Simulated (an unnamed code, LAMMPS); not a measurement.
# Convergence of a linear-scaling basis for glassy 62GeO2-38BaO (mol %) (76 atoms), part 2 of 2

Wanted: errors and times of a linear-scaling basis for glassy 62GeO2-38BaO (mol %) (76 atoms). A setting counts as converged where the r.m.s. difference of forces stays under 1 % of the r.m.s. force.

unnamed code; Kohn-Sham DFT, PBE, PAW (set soft_2), plane waves.

The cell: 18 Ge, 11 Ba and 47 O. The quench rate of 20 K/ps is orders of magnitude faster than experiment. The network of bonds at the start is that of the classical potential that made the cell. Only the Γ point is sampled, in a cell whose shortest periodic width is 11 Å. No spin–orbit coupling is included.

So far. Step 7 (Support functions medium, spacing 0.275 Å): Forces differ from the reference by 1.8 meV/Å r.m.s., 0.17 % of their size, well within a tolerance of 1 %; the energy by -7.3 meV/atom. It took 2.2 min and 15 cycles; the reference's time can't be set against it, since the two runs asked for unlike analyses. The setting is coarser than the default on purpose.

## 9. The reference in detail (continued)

Electrostatic potential energy in the bc plane at fractional x = 0.499, with atoms of Ge and Ba and O within 0.2 Å of it. With pseudopotentials it is smooth inside the atoms' cores, unlike the true potential.

Ten even steps from '0' (-35 eV) to '9' (12 eV), each cell a mean:
```
888888863112578999999999999998
999998741000378999999999999999
999998740000368999999998668999
999999863112578999999885003899
899999987656889999999985002777
799999999888999999999998656655
899999999999999999999999987656
899999999866899999999999998767
899999999400499999999999998312
699999999500599998877889997100
667999999877999987533468999523
114799999999999985200037899863
002689999999999974000026899851
013699999999999985200137899862
456899999888999987643578999876
889999986446899998888889999878
999999862002689999999999999999
999999852002689999997679999999
999999874224323788884248999999
888999888777100565576579999998
656789999999523532258999999988
433689999999998632258999999987
434578998888998764578999999987
656788887667888888899999999988
```
Columns run along b (10.8 Å; values clipped at the 3rd and 97th percentile), rows up along c (10.8 Å). Atoms in or near the plane, at fractional coordinates: Ge at (0.32, 0.28), Ge at (0.02, 0.46), Ba at (0.33, 0.90), Ba at (0.67, 0.47), O at (0.36, 0.62), O at (0.83, 0.82), O at (0.94, 0.60), O at (0.45, 0.18).

Mean intrinsic-atomic-orbital charges: Ba +1.82, Ge +1.50, O -1.00 e.

## 10. Local order

These statistics describe the geometry on which the runs were made.

Density 4.67 g/cm³, 16.71 Å³ an atom.

Pair distribution functions g(r), in bins of 0.2 Å:

| r (Å) | total | O-O | O-Ge | O-Ba | Ge-Ge | Ge-Ba | Ba-Ba |
| --- | --- | --- | --- | --- | --- | --- | --- |
| 1.60 | 0.88 | 0.00 | 2.98 | 0.00 | 0.00 | 0.00 | 0.00 |
| 1.80 | 3.33 | 0.00 | 11.40 | 0.00 | 0.00 | 0.00 | 0.00 |
| 2.00 | 0.13 | 0.00 | 0.46 | 0.00 | 0.00 | 0.00 | 0.00 |
| 2.20 | 0.00 | 0.00 | 0.00 | 0.00 | 0.00 | 0.00 | 0.00 |
| 2.40 | 0.00 | 0.00 | 0.00 | 0.00 | 0.00 | 0.00 | 0.00 |
| 2.60 | 0.97 | 1.67 | 0.00 | 1.82 | 0.00 | 0.00 | 0.00 |
| 2.80 | 2.41 | 4.58 | 0.07 | 3.50 | 0.00 | 0.00 | 0.00 |
| 3.00 | 0.69 | 0.83 | 0.13 | 1.85 | 0.00 | 0.00 | 0.00 |
| 3.20 | 0.65 | 0.44 | 0.23 | 1.45 | 2.40 | 0.24 | 0.00 |
| 3.40 | 0.99 | 1.02 | 0.40 | 0.58 | 4.30 | 1.54 | 1.43 |
| 3.60 | 0.91 | 0.67 | 0.78 | 0.76 | 0.98 | 2.77 | 1.89 |
| 3.80 | 0.96 | 0.82 | 0.74 | 0.82 | 0.21 | 3.53 | 1.12 |
| 4.00 | 1.10 | 0.71 | 1.69 | 0.85 | 0.00 | 1.77 | 2.58 |
| 4.20 | 1.10 | 0.83 | 1.52 | 0.82 | 0.71 | 1.86 | 0.98 |
| 4.40 | 1.19 | 0.79 | 2.04 | 0.60 | 1.29 | 1.21 | 1.33 |
| 4.60 | 0.94 | 0.56 | 1.43 | 0.98 | 0.59 | 0.97 | 1.58 |
| 4.80 | 0.96 | 0.95 | 0.89 | 1.27 | 1.08 | 0.55 | 0.71 |
| 5.00 | 0.98 | 1.22 | 0.67 | 1.24 | 0.99 | 0.30 | 0.65 |
| 5.20 | 1.04 | 1.24 | 0.75 | 1.30 | 0.69 | 0.67 | 1.23 |

Bonds by pair of elements; cutoffs follow the first minimum of g(r), held within bounds set by covalent radii, and pairs that aren't listed don't count as bonded:

| pair A-B | cutoff (Å) | bonds | mean length (Å) | spread (Å) | shortest (Å) | B about A | A about B |
| --- | --- | --- | --- | --- | --- | --- | --- |
| O-Ge | 2.27 | 75 | 1.74 | 0.063 | 1.66 | 1.60 | 4.17 |
| O-Ba | 3.38 | 74 | 2.90 | 0.2 | 2.56 | 1.57 | 6.73 |

How many atoms have how many bonded neighbours:

| element | mean | 2 | 3 | 4 | 5 | 6 | 7 | 8 | 9 |
| --- | --- | --- | --- | --- | --- | --- | --- | --- | --- |
| Ba | 6.73 | 0 | 0 | 0 | 2 | 3 | 3 | 2 | 1 |
| Ge | 4.17 | 0 | 0 | 15 | 3 | 0 | 0 | 0 | 0 |
| O | 3.17 | 9 | 24 | 11 | 3 | 0 | 0 | 0 | 0 |

Oxygen atoms by the number of network formers (Si, P, Ge, B, Al, As, Ga) bound to them:

| network formers bound to O | O atoms | per cent |
| --- | --- | --- |
| 0 | 0 | 0 |
| 1 | 19 | 40.4 |
| 2 | 28 | 59.6 |

Network units: each former by its oxygen neighbours and how many of them bridge to another former:

| former | O neighbours | bridging O | atoms |
| --- | --- | --- | --- |
| Ge | 4 | 1 | 1 |
| Ge | 4 | 2 | 5 |
| Ge | 4 | 3 | 5 |
| Ge | 4 | 4 | 4 |
| Ge | 5 | 4 | 1 |
| Ge | 5 | 5 | 2 |

Rings of the network by King's shortest-path rule, up to 12 atoms, one path for each pair of neighbours; H, halogens, alkali and alkaline-earth atoms are left out, and the last column divides by all other atoms, bonded or not:

| ring size (atoms) | rings | per network atom |
| --- | --- | --- |
| 8 | 3 | 0.046 |
| 10 | 1 | 0.015 |
| 12 | 4 | 0.062 |

For some of the pairs, g(r) has its first main peak near 2.8 Å (O-O), 1.7 Å (O-Ge), 2.7 Å (O-Ba), 3.4 Å (Ge-Ge) and 3.8 Å (Ge-Ba). With the cutoffs above, 27 % of Ba atoms have 6 and as many 7, 83 % of Ge atoms have 4 and 51 % of O atoms have 3 bonded neighbours. 60 % of the oxygens bridge two formers (Ge) and 40 % are non-bridging. Rings of 12 atoms are the most common (50 % of those counted); sizes run from 8 to 12, where the search stops.

A closer look about O71, which has 5 bonded neighbours where the commonest count for O is 3: 9 atoms, nearest first, numbered in the order of the input, with positions taken from that point.

| atom | x | y | z | distance (Å) | bonds | intrinsic-atomic-orbital charge (e) | Fx | Fy | Fz (eV/Å) |
| --- | --- | --- | --- | --- | --- | --- | --- | --- | --- |
| O71 | 0.00 | 0.00 | 0.00 | 0.00 | 5 | -1.22 | -2.42 | 1.10 | -1.66 |
| Ge11 | 1.42 | -0.60 | 0.75 | 1.71 | 4 | 1.34 | -0.11 | 0.23 | -0.03 |
| O46 | 2.04 | -1.76 | -0.28 | 2.71 | 4 | -1.14 | 0.95 | -2.28 | -1.34 |
| O63 | 0.92 | -1.25 | 2.28 | 2.75 | 3 | -0.90 | -0.33 | -1.60 | 1.09 |
| O72 | 2.47 | 0.72 | 1.00 | 2.76 | 4 | -1.21 | 1.86 | 2.63 | 0.46 |
| Ba23 | -2.42 | 0.55 | -1.51 | 2.90 | 6 | 1.81 | -0.10 | 0.16 | -0.50 |
| Ba28 | -1.68 | -2.49 | 0.34 | 3.02 | 5 | 1.82 | 0.14 | -0.63 | 0.29 |
| Ba29 | 0.25 | 2.24 | 2.13 | 3.09 | 9 | 1.81 | -0.05 | -0.18 | 0.12 |
| Ba21 | 2.00 | 1.88 | -1.55 | 3.15 | 7 | 1.80 | -0.57 | -0.39 | -0.03 |

The column of bonds counts only the pairs O-Ge within 2.27 Å, O-Ba within 3.38 Å; other neighbours, such as metal atoms beside each other in a compound, aren't counted, and periodic images can show an atom twice.

## 11. What came out

| Quantity | Value |
| --- | --- |
| free energy per atom | -2229.6186 eV/atom |
| pressure | 5.838 GPa |
| r.m.s. force component | 1.067 eV/Å |
| gap (highest filled to lowest empty level) | 2.175 eV |
| wall time of the 5 DFT runs | 9.4 min |

**Reading.** Against plane waves at 420 eV, the forces differ by 5.1 meV/Å (0.48 %) with support functions medium. At 76 atoms the fastest of the runs at a preset level, support functions low, takes roughly 4.4 times the time of plane waves (whose run also made extra analyses, so the like-for-like ratio is larger), in 14 SCF cycles against 10. Differences between support functions and plane waves include what basis error the plane-wave run still has.

The highest filled and lowest empty levels differ by 2.17 eV (at Γ alone); a semilocal functional tends to put such gaps too low. In a disordered cell it changes from sample to sample, and tail or defect levels can set it. With the cutoffs above, 27 % of Ba atoms have 6 and as many 7, 83 % of Ge atoms have 4 and 51 % of O atoms have 3 bonded neighbours. 60 % of the oxygens bridge two formers (Ge) and 40 % are non-bridging.

**Limits.** The geometry was minimised with a classical potential after classical dynamics and isn't relaxed at this level: its force components are 1.1 eV/Å r.m.s. The pressure of 5.8 GPa belongs to a cell and atoms that aren't relaxed at this level.

Measured cost of this study's runs, whether or not they are used above (Ba11Ge18O47, 76 atoms), on shared hosts:

| program | run | level | k-mesh | cutoff | hardware | runs | wall time |
| --- | --- | --- | --- | --- | --- | --- | --- |
| unnamed code | SCF and DOS | PBE | 1×1×1 | 420 eV | 4 threads of Arm Neoverse V1 | 1 | 34 s |
| unnamed code | SCF | PBE, low-accuracy support functions | 1×1×1 | 420 eV | 4 threads of Arm Neoverse V1 | 1 | 2.5 min |
| unnamed code | SCF | PBE, medium-accuracy support functions | 1×1×1 | 464 eV | 4 threads of Arm Neoverse V1 | 1 | 2.7 min |
| unnamed code | SCF (altered settings) | PBE, medium-accuracy support functions | 1×1×1 | 464 eV | 4 threads of Arm Neoverse V1 | 2 | 87 s to 2.2 min each |

[Logs are printed without paths, hosts, clocks, repeated set-up lines and the standing remarks that a program may print on its own settings, such as how far it seeks lower states.]

[Hosts, paths, dates, database ids (printed as entryN), source tags and the programs' standing remarks are cut or masked in the printed files.]
